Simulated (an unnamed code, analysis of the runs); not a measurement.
## A homologous series of junctions, from SiH2(OSiH2)1 chain with thiolate ends, between Au (111) faces with adatoms

Wanted: G and thermopower along the series, and a fit against length.

Method: DFT PBE, plane waves, PAW; relaxation of a junction, electrodes held but for their tips, in the first sound run; inputs show where later runs differ, in the unnamed code.

Most raw output is cut from this account.

### Step 1. Starting point

The cell holds 56 atoms: 47 Au, 2 S, 2 Si, 1 O and 4 H. Its edges and angles: a = 8.825 Å, b = 8.825 Å, c = 23.765 Å, α = 90.0°, β = 90.0°, γ = 60.0°. Electrodes: Au (111) 3x3 face with an adatom; the apex atoms were set 9.690 Å apart; the free molecule is S[SiH2]O[SiH2]S. Regions: lower lead, 28 atoms (28 Au); bridge, 9 atoms (2 S, 2 Si, 1 O and 4 H); upper lead, 19 atoms (19 Au). The structure is stacked along c, and the current runs across the ab planes.

### Step 2. Relaxing the junction, 56 atoms, molecule siloxane 1, thiolate ends, units 1

The bridge and the electrodes' tips relax, while 45 atoms stay at the lead's spacing, so that the ends still repeat as a lead.

The input, input.yaml:

```yaml
crystal:
  lattice:
    - [8.8246926292, 0.0, 0.0]
    - [4.4123463146, 7.6424079975, 0.0]
    - [0.0, 0.0, 23.7647266766]
  atoms:
    - { symbol: Au, position: [0.833333333, 0.833333333, 0.0] }
    - { symbol: Au, position: [0.833333333, 0.166666667, 0.0] }
    - { symbol: Au, position: [0.833333333, 0.5, 0.0] }
    - { symbol: Au, position: [0.166666667, 0.833333333, 0.0] }
    - { symbol: Au, position: [0.166666667, 0.166666667, 0.0] }
    - { symbol: Au, position: [0.166666667, 0.5, 0.0] }
    - { symbol: Au, position: [0.5, 0.833333333, 0.0] }
    - { symbol: Au, position: [0.5, 0.166666667, 0.0] }
[... 44 atom lines left out ...]
    - { symbol: Au, position: [0.722222222, 0.055555556, 0.89893521] }
    - { symbol: Au, position: [0.055555556, 0.388888889, 0.89893521] }
    - { symbol: Au, position: [0.055555556, 0.722222222, 0.89893521] }
    - { symbol: Au, position: [0.055555556, 0.055555556, 0.89893521] }
kpoints:
  mp_grid: { grid: [2, 2, 1] }
scf:
  occupations: { method: fermi_dirac, width: 0.1 }
hamiltonian:
  xc: pbe
relax:
  constraints:
    - { sites: [0, 1, 2, 3, 4, 5, 6, 7, 8, 9, 10, 11, 12, 13, 14, 15, 16, 17, 18, 19, 20, 21, 22, 23, 24, 25, 26, 38, 39, 40, 41, 42, 43, 44, 45, 46, 47, 48, 49, 50, 51, 52, 53, 54, 55] }
  f_tol: 0.05
  max_steps: 35
```

Launch:

```bash
dft run input.yaml --threads 16 --pin off --max-ram 61440MiB --backend cuda --events-out ev --progress --plain --runs-dir out
```

Run time: 14 s. Hardware: 1 × NVIDIA GB200 with 16 threads of Arm Neoverse V2, shared host; peak memory 1.6 GiB.

This run has no spin polarisation although its electron count is odd.

The steps of the relaxation:

| step | energy less that of the first step (eV) | largest force component (eV/Å) |
| --- | --- | --- |
| 1 | 0.0000 | 0.2618 |
| 2 | -0.0692 | 0.4415 |
| 3 | -0.1134 | 0.1411 |
| 4 | -0.1464 | 0.1383 |
| 5 | -0.1624 | 0.2697 |
| 6 | -0.1723 | 0.3305 |
| 7 | -0.1801 | 0.3010 |
| 8 | -0.1864 | 0.1943 |
| 9 | -0.1919 | 0.1674 |
| 10 | -0.1942 | 0.1025 |
| 11 | -0.1955 | 0.0599 |
| 12 | -0.1964 | 0.0239 |

Forces are held to the 2 operations that the run works with; a distortion that breaks them can't arise in this run.

The atoms that moved most (Å):

| atom | dx | dy | dz | length |
| --- | --- | --- | --- | --- |
| O31 | 1.128 | 0.000 | 0.000 | 1.128 |
| H35 | 1.005 | 0.113 | -0.152 | 1.023 |
| H37 | 1.005 | -0.113 | 0.152 | 1.023 |
| Si32 | 0.921 | -0.045 | 0.062 | 0.924 |
| Si30 | 0.921 | 0.045 | -0.062 | 0.924 |
| H36 | 0.770 | -0.131 | 0.141 | 0.793 |
| H34 | 0.770 | 0.131 | -0.141 | 0.793 |
| S33 | 0.710 | 0.141 | -0.229 | 0.759 |

Numbers from this step:

```
energy at zero smearing : -621719.1240 eV
```

The largest force component on a free atom ends at 0.024 eV/Å, under the limit of 0.05. The apex atoms end 9.76 Å apart, and their nearest bridge atoms lie at 2.29 Å (Au–S) and 2.29 Å (Au–S).

### Step 3. Transmission, 56 atoms, molecule siloxane 1, thiolate ends, units 1

This step: DFT PBE, plane waves, PAW; transmission of a junction between electrodes (unnamed code).

The cell is now read as a scatterer between two semi-infinite leads, named by two sites one period apart. The scattering states in its self-consistent potential are matched to the leads' states at each energy. A mesh across the current samples the surface zone of the faces.

The input, input.yaml:

```yaml
crystal:
  lattice:
    - [8.8246926292, 0.0, 0.0]
    - [4.4123463146, 7.6424079975, 0.0]
    - [0.0, 0.0, 23.7647266766]
  atoms:
    - { symbol: Au, position: [0.8333333335, 0.833333333, 0.0] }
    - { symbol: Au, position: [0.833333333, 0.166666667, 0.0] }
    - { symbol: Au, position: [0.833333333, 0.5, 0.0] }
    - { symbol: Au, position: [0.166666667, 0.833333333, 0.0] }
    - { symbol: Au, position: [0.1666666665, 0.166666667, 0.0] }
    - { symbol: Au, position: [0.166666667, 0.5, 0.0] }
    - { symbol: Au, position: [0.5, 0.833333333, 0.0] }
    - { symbol: Au, position: [0.5, 0.166666667, 0.0] }
[... 44 atom lines left out ...]
    - { symbol: Au, position: [0.722222222, 0.055555556, 0.89893521] }
    - { symbol: Au, position: [0.0555555555, 0.388888889, 0.89893521] }
    - { symbol: Au, position: [0.055555556, 0.722222222, 0.89893521] }
    - { symbol: Au, position: [0.0555555555, 0.055555556, 0.89893521] }
kpoints:
  mp_grid: { grid: [4, 4, 1] }
scf:
  occupations: { method: fermi_dirac, width: 0.1 }
hamiltonian:
  xc: pbe
output:
  transmission: { leads: [[47, 8]], e_range: [-1.0, 1.0], de: 0.05, kmesh: [4, 4] }
  dos: { projected: true, e_range: [-5, 4] }
  write_potential: true
  write_density: true
  volumetric_format: npy
```

Wall time 61 s (1 × NVIDIA GB200 with 16 threads); peak memory 16 GiB.

Numbers from this step:

```yaml
energy_at_zero_smearing: -621721.0467 eV
transmission_at_the_energy_nearest_the_fermi_level_one_spin: 0.002047
step_of_the_lead_s_hamiltonian: 37.9 meV
channels_of_the_bulk_lead_one_spin_mean_over_the_mesh: 7.438
```

Transmission, one spin against energy, zero at the Fermi level:

| energy (eV) | transmission, one spin |
| --- | --- |
| -1.000 | 0.0186 |
| -0.950 | 0.0146 |
| -0.850 | 0.00941 |
| -0.800 | 0.00776 |
| -0.700 | 0.00569 |
| -0.650 | 0.00520 |
| -0.600 | 0.00537 |
| -0.500 | 0.0131 |
| -0.450 | 0.0361 |
| -0.400 | 0.0797 |
| -0.300 | 0.0252 |
| -0.250 | 0.0116 |
| -0.150 | 0.0104 |
| -0.100 | 0.0176 |
| -0.050 | 0.00233 |
| 0.000 | 0.00205 |
| 0.050 | 0.00169 |
| 0.100 | 0.00158 |
| 0.150 | 0.0015 |
| 0.250 | 0.00127 |
| 0.300 | 0.00159 |
| 0.400 | 0.0140 |
| 0.450 | 0.00731 |
| 0.500 | 8.3e-4 |
| 0.600 | 7.0e-4 |
| 0.650 | 6.9e-4 |
| 0.700 | 6.9e-4 |
| 0.800 | 7.1e-4 |
| 0.850 | 7.2e-4 |
| 0.950 | 7.6e-4 |
| 1.000 | 7.8e-4 |

The open channels of the lead, one spin by energy, zero at the Fermi level:

| energy (eV) | open channels of the lead, one spin |
| --- | --- |
| -1.000 | 5.69 |
| -0.950 | 5.69 |
| -0.850 | 5.69 |
| -0.800 | 5.69 |
| -0.700 | 5.69 |
| -0.650 | 5.62 |
| -0.600 | 5.81 |
| -0.500 | 5.81 |
| -0.450 | 5.81 |
| -0.400 | 5.81 |
| -0.300 | 6.56 |
| -0.250 | 7.31 |
| -0.150 | 7.69 |
| -0.100 | 7.69 |
| -0.050 | 7.69 |
| 0.000 | 7.44 |
| 0.050 | 7.69 |
| 0.100 | 7.69 |
| 0.150 | 7.69 |
| 0.250 | 7.69 |
| 0.300 | 7.31 |
| 0.400 | 7.31 |
| 0.450 | 7.31 |
| 0.500 | 7.31 |
| 0.600 | 7.31 |
| 0.650 | 7.31 |
| 0.700 | 7.31 |
| 0.800 | 7.31 |
| 0.850 | 7.31 |
| 0.950 | 7.31 |
| 1.000 | 7.31 |

Planar mean of the electrostatic potential energy, less the Fermi level against z:

z (Å), planar mean of the electrostatic potential energy, less the Fermi level (eV) and a bar from the least value:
```
      0.0      -16.2 
      0.5      -10.2 ########
      1.0       -0.1 #######################
      1.5       -1.3 #####################
      2.0      -12.3 ######
      2.5      -16.0 
      3.0       -8.3 ###########
      3.5        0.4 #######################
      4.0       -3.0 ###################
      4.5      -13.8 ###
      5.0      -14.6 ##
      5.5       -5.2 ###############
      6.0        2.4 ##########################
      6.5        3.2 ###########################
      7.0        3.0 ###########################
      7.5        3.8 ############################
      8.0        5.1 ##############################
      8.5        4.9 ##############################
      9.0        4.1 ############################
      9.5        3.6 ############################
     10.0        2.9 ###########################
     10.5        3.7 ############################
     11.0        4.9 ##############################
     11.5        5.0 ##############################
     12.0        4.8 ##############################
     12.5        5.2 ##############################
     13.0        4.3 #############################
     13.5        3.2 ###########################
     14.0        3.1 ###########################
     14.5        3.9 ############################
     15.0        4.4 #############################
     15.5        5.2 ##############################
     16.0        4.5 #############################
     16.5        3.3 ###########################
     17.0        3.0 ###########################
     17.5        3.3 ###########################
     18.0        0.4 #######################
     18.5      -10.7 ########
     19.0      -15.9 
     19.5       -9.4 ##########
     20.0        0.0 #######################
     20.5       -2.0 ####################
     21.0      -13.2 ####
     21.5      -15.7 #
     22.0       -7.2 #############
     22.5        0.5 #######################
     23.0       -4.1 #################
     23.5      -14.5 ##
```

The transmission at the computed energy nearest the Fermi level is 0.00205. The value hangs on where a semilocal functional puts the molecule's levels, which is known only roughly. The lead's Hamiltonian steps by 37.9 meV, which the program calls too much for a lead.

### Step 4. Conductance and thermopower from T(E), 56 atoms

This step: Landauer integrals over the computed T(E), interpolated linearly between its energies (analysis of the runs above).

Conductance and thermopower are moments of T(E) over the thermal window; sliding the window along E stands for a gate that leaves T(E) rigid.

This step gave:

```yaml
conductance_at_300_k_interpolated_from_t_e: 0.002851 G₀
thermopower_at_300_k: 100.0 μV/K
lorenz_number_over_l0: 1.455
```

T(E) held rigid; rough near sharp steps of T(E). The conductance at 300 K by shift of the leads' level:

shift of the leads' level (eV), conductance at 300 K (G₀) and a bar:
```
   -0.650     0.0056 ###
   -0.600     0.0064 ###
   -0.550     0.0100 #####
   -0.500     0.0202 ##########
   -0.450     0.0399 #####################
   -0.400     0.0568 ##############################
   -0.350     0.0501 ##########################
   -0.300     0.0308 ################
   -0.250     0.0163 ########
   -0.200     0.0106 #####
   -0.150     0.0110 ######
   -0.100     0.0109 #####
   -0.050     0.0062 ###
    0.000     0.0029 #
    0.050     0.0019 #
    0.100     0.0016 
    0.150     0.0015 
    0.200     0.0014 
    0.250     0.0016 
    0.300     0.0024 #
    0.350     0.0052 ##
    0.400     0.0084 ####
    0.450     0.0067 ###
    0.500     0.0030 #
    0.550     0.0012 
    0.600     0.0008 
    0.650     0.0007
```

T(E) held rigid; rough near sharp steps of T(E). The thermopower at 300 K by shift of the leads' level:

| shift of the leads' level (eV) | thermopower at 300 K (μV/K) |
| --- | --- |
| -0.650 | -7.57 |
| -0.600 | -49.6 |
| -0.550 | -97.6 |
| -0.500 | -106 |
| -0.450 | -70.2 |
| -0.400 | -13.8 |
| -0.350 | 40.6 |
| -0.300 | 80.2 |
| -0.250 | 88.5 |
| -0.200 | 36.7 |
| -0.150 | -5.98 |
| -0.100 | 34.3 |
| -0.050 | 102 |
| 0.000 | 100 |
| 0.050 | 47.4 |
| 0.100 | 19.0 |
| 0.150 | 9.05 |
| 0.200 | -3.59 |
| 0.250 | -44.9 |
| 0.300 | -101 |
| 0.350 | -89.8 |
| 0.400 | -15.3 |
| 0.450 | 65.1 |
| 0.500 | 136 |
| 0.550 | 126 |
| 0.600 | 46.0 |
| 0.650 | 10.1 |

The two levels move by half the bias each and T(E) is held rigid. The current from the zero-bias T(E) by bias:

| bias (V) | current from the zero-bias T(E) (μA) |
| --- | --- |
| 0.000 | 0 |
| 0.100 | 0.0252 |
| 0.200 | 0.0659 |
| 0.300 | 0.116 |
| 0.400 | 0.162 |
| 0.500 | 0.218 |
| 0.600 | 0.314 |
| 0.700 | 0.484 |
| 0.800 | 0.726 |
| 0.900 | 0.950 |
| 1.000 | 1.08 |
| 1.100 | 1.15 |
| 1.200 | 1.18 |
| 1.300 | 1.20 |
| 1.400 | 1.23 |

By hand, Mott's formula: S = −(π²k²T/3e) d ln T/dE, and π²k²T/3e = 7.33 μV/K × eV at 300 K. The computed T is 0.00233 at -0.050 eV and 0.00169 at +0.050 eV, so d ln T/dE ≈ -3.20 per eV and S ≈ 23.4 μV/K, against 100 from the integrals. The two differ since ln T is not straight over the thermal window.

The thermopower is 100 μV/K. The Lorenz ratio is 1.46, where the Wiedemann-Franz law gives 1. These values rest on a semilocal level alignment and on the mesh across the current. Moving the level by up to 0.1 eV either way gives 19 to 102 μV/K.

### Step 5. Relaxing the junction, 60 atoms, molecule siloxane 2, thiolate ends, units 2

This step: DFT PBE, plane waves, PAW; relaxation of a junction, electrodes held but for their tips (unnamed code).

System of this step: SiH2(OSiH2)2 chain with thiolate ends, between Au (111) faces with adatoms. The cell holds 60 atoms: 47 Au, 2 S, 3 Si, 2 O and 6 H. Its edges and angles: a = 8.825 Å, b = 8.825 Å, c = 26.368 Å, α = 90.0°, β = 90.0°, γ = 60.0°. Electrodes: Au (111) 3x3 face with an adatom; the apex atoms were set 12.294 Å apart; the free molecule is S[SiH2]O[SiH2]O[SiH2]S. Regions: lower lead, 28 atoms (28 Au); bridge, 13 atoms (2 S, 3 Si, 2 O and 6 H); upper lead, 19 atoms (19 Au). The structure is stacked along c, and the current runs across the ab planes.

The input, input.yaml:

```yaml
crystal:
  lattice:
    - [8.8246926292, 0.0, 0.0]
    - [4.4123463146, 7.6424079975, 0.0]
    - [0.0, 0.0, 26.3680387996]
  atoms:
    - { symbol: Au, position: [0.833333333, 0.833333333, 0.0] }
    - { symbol: Au, position: [0.833333333, 0.166666667, 0.0] }
    - { symbol: Au, position: [0.833333333, 0.5, 0.0] }
    - { symbol: Au, position: [0.166666667, 0.833333333, 0.0] }
    - { symbol: Au, position: [0.166666667, 0.166666667, 0.0] }
    - { symbol: Au, position: [0.166666667, 0.5, 0.0] }
    - { symbol: Au, position: [0.5, 0.833333333, 0.0] }
    - { symbol: Au, position: [0.5, 0.166666667, 0.0] }
[... 48 atom lines left out ...]
    - { symbol: Au, position: [0.722222222, 0.055555556, 0.90891332] }
    - { symbol: Au, position: [0.055555556, 0.388888889, 0.90891332] }
    - { symbol: Au, position: [0.055555556, 0.722222222, 0.90891332] }
    - { symbol: Au, position: [0.055555556, 0.055555556, 0.90891332] }
kpoints:
  mp_grid: { grid: [2, 2, 1] }
scf:
  occupations: { method: fermi_dirac, width: 0.1 }
hamiltonian:
  xc: pbe
relax:
  constraints:
    - { sites: [0, 1, 2, 3, 4, 5, 6, 7, 8, 9, 10, 11, 12, 13, 14, 15, 16, 17, 18, 19, 20, 21, 22, 23, 24, 25, 26, 42, 43, 44, 45, 46, 47, 48, 49, 50, 51, 52, 53, 54, 55, 56, 57, 58, 59] }
  f_tol: 0.05
  max_steps: 35
```

The job ended after 12 s (1 × NVIDIA GB200 with 16 threads; peak memory 1.8 GiB).

Step by step:

| step | energy less that of the first step (eV) | largest force component (eV/Å) |
| --- | --- | --- |
| 1 | 0.0000 | 0.4029 |
| 2 | -0.0827 | 0.4310 |
| 3 | -0.1155 | 0.0961 |
| 4 | -0.1299 | 0.2678 |
| 5 | -0.1406 | 0.1268 |
| 6 | -0.1434 | 0.0898 |
| 7 | -0.1461 | 0.0841 |
| 8 | -0.1475 | 0.0478 |
| 9 | -0.1475 | 0.0478 |
| 10 | -0.1483 | 0.0426 |

The atoms that moved most (Å):

| atom | dx | dy | dz | length |
| --- | --- | --- | --- | --- |
| O33 | -0.601 | 0.127 | -0.012 | 0.615 |
| H37 | 0.070 | -0.190 | 0.572 | 0.607 |
| H40 | -0.583 | 0.060 | -0.048 | 0.588 |
| Si34 | -0.559 | 0.057 | -0.002 | 0.562 |
| H41 | -0.532 | 0.057 | 0.064 | 0.539 |
| S35 | -0.478 | -0.041 | -0.143 | 0.500 |
| H38 | -0.478 | 0.115 | -0.092 | 0.500 |
| Si32 | -0.450 | 0.111 | -0.064 | 0.468 |

The largest force component on a free atom ends at 0.043 eV/Å, under the limit of 0.05. The apex atoms end 12.37 Å apart, and their nearest bridge atoms lie at 2.29 Å (Au–S) and 2.29 Å (Au–S).

### Step 6. The open system, 60 atoms, molecule siloxane 2, thiolate ends, units 2

This step: DFT PBE, plane waves, PAW; transmission of a junction between electrodes (unnamed code).

The transmission is computed for this geometry in the same way.

Edit input.yaml of step 5 so:

```diff
@@ -33,17 +33,17 @@
     - { symbol: Au, position: [0.722222222, 0.722222222, 0.182173361] }
-    - { symbol: Au, position: [0.5, 0.5, 0.266883973] }
-    - { symbol: S, position: [0.445461288, 0.435502749, 0.348038618] }
-    - { symbol: Si, position: [0.530240725, 0.591465953, 0.387509412] }
-    - { symbol: O, position: [0.521830703, 0.564129144, 0.449001885] }
-    - { symbol: Si, position: [0.374575076, 0.619474229, 0.494197055] }
-    - { symbol: O, position: [0.469710574, 0.566403527, 0.550266108] }
-    - { symbol: Si, position: [0.413653561, 0.563030728, 0.609677274] }
[... 20 atom lines left out ...]
+    - { symbol: H, position: [0.2865993123, 0.4402023872, 0.614582064] }
+    - { symbol: H, position: [0.2067902158, 0.7457957326, 0.6274427807] }
+    - { symbol: Au, position: [0.5038761212, 0.4981205251, 0.7345291644] }
     - { symbol: Au, position: [0.277777778, 0.277777778, 0.817826639] }
@@ -67,3 +67,3 @@
 kpoints:
-  mp_grid: { grid: [2, 2, 1] }
+  mp_grid: { grid: [4, 4, 1] }
 scf:
@@ -72,6 +72,7 @@
   xc: pbe
-relax:
-  constraints:
-    - { sites: [0, 1, 2, 3, 4, 5, 6, 7, 8, 9, 10, 11, 12, 13, 14, 15, 16, 17, 18, 19, 20, 21, 22, 23, 24, 25, 26, 42, 43, 44, 45, 46, 47, 48, 49, 50, 51, 52, 53, 54, 55, 56, 57, 58, 59] }
-  f_tol: 0.05
-  max_steps: 35
+output:
+  transmission: { leads: [[51, 8]], e_range: [-1.0, 1.0], de: 0.05, kmesh: [4, 4] }
+  dos: { projected: true, e_range: [-5, 4] }
+  write_potential: true
+  write_density: true
+  volumetric_format: npy
```

Wall time 64 s (1 × NVIDIA GB200 with 16 threads); peak memory 17 GiB.

The transmission at the computed energy nearest the Fermi level is 4.0e-5. This chain holds gauche bonds, so it is not the stretched conformer. The lead's Hamiltonian steps by 37.6 meV, which the program calls too much for a lead.

### Step 7. Conductance and thermopower from T(E), 60 atoms

This step: Landauer integrals over the computed T(E), interpolated linearly between its energies (analysis of the runs above).

T(E) held rigid; rough near sharp steps of T(E). Conductance at 300 K against shift of the leads' level:

| shift of the leads' level (eV) | conductance at 300 K (G₀) |
| --- | --- |
| -0.650 | 2.3e-4 |
| -0.600 | 2.6e-4 |
| -0.550 | 3.3e-4 |
| -0.450 | 5.6e-4 |
| -0.400 | 5.8e-4 |
| -0.350 | 4.8e-4 |
| -0.300 | 3.4e-4 |
| -0.200 | 1.6e-4 |
| -0.150 | 1.2e-4 |
| -0.100 | 1.0e-4 |
| -0.050 | 6.8e-5 |
| 0.050 | 3.6e-5 |
| 0.100 | 3.0e-5 |
| 0.150 | 2.7e-5 |
| 0.200 | 2.4e-5 |
| 0.300 | 2.7e-5 |
| 0.350 | 3.9e-5 |
| 0.400 | 5.2e-5 |
| 0.450 | 4.3e-5 |
| 0.550 | 1.4e-5 |
| 0.600 | 1.2e-5 |
| 0.650 | 1.1e-5 |

The thermopower is 48.8 μV/K. The Lorenz ratio is 1.20, where the Wiedemann-Franz law gives 1. These values rest on a semilocal level alignment and on the mesh across the current. Moving the level by up to 0.1 eV either way gives 23 to 60 μV/K.

(Part 1 of 2 ends here.)

[Logs are printed without paths, hosts, clocks, repeated set-up lines and the standing remarks that a program may print on its own settings, such as how far it seeks lower states.]

[Hosts, paths, dates, database ids (printed as entryN), source tags and the programs' standing remarks are cut or masked in the printed files.]
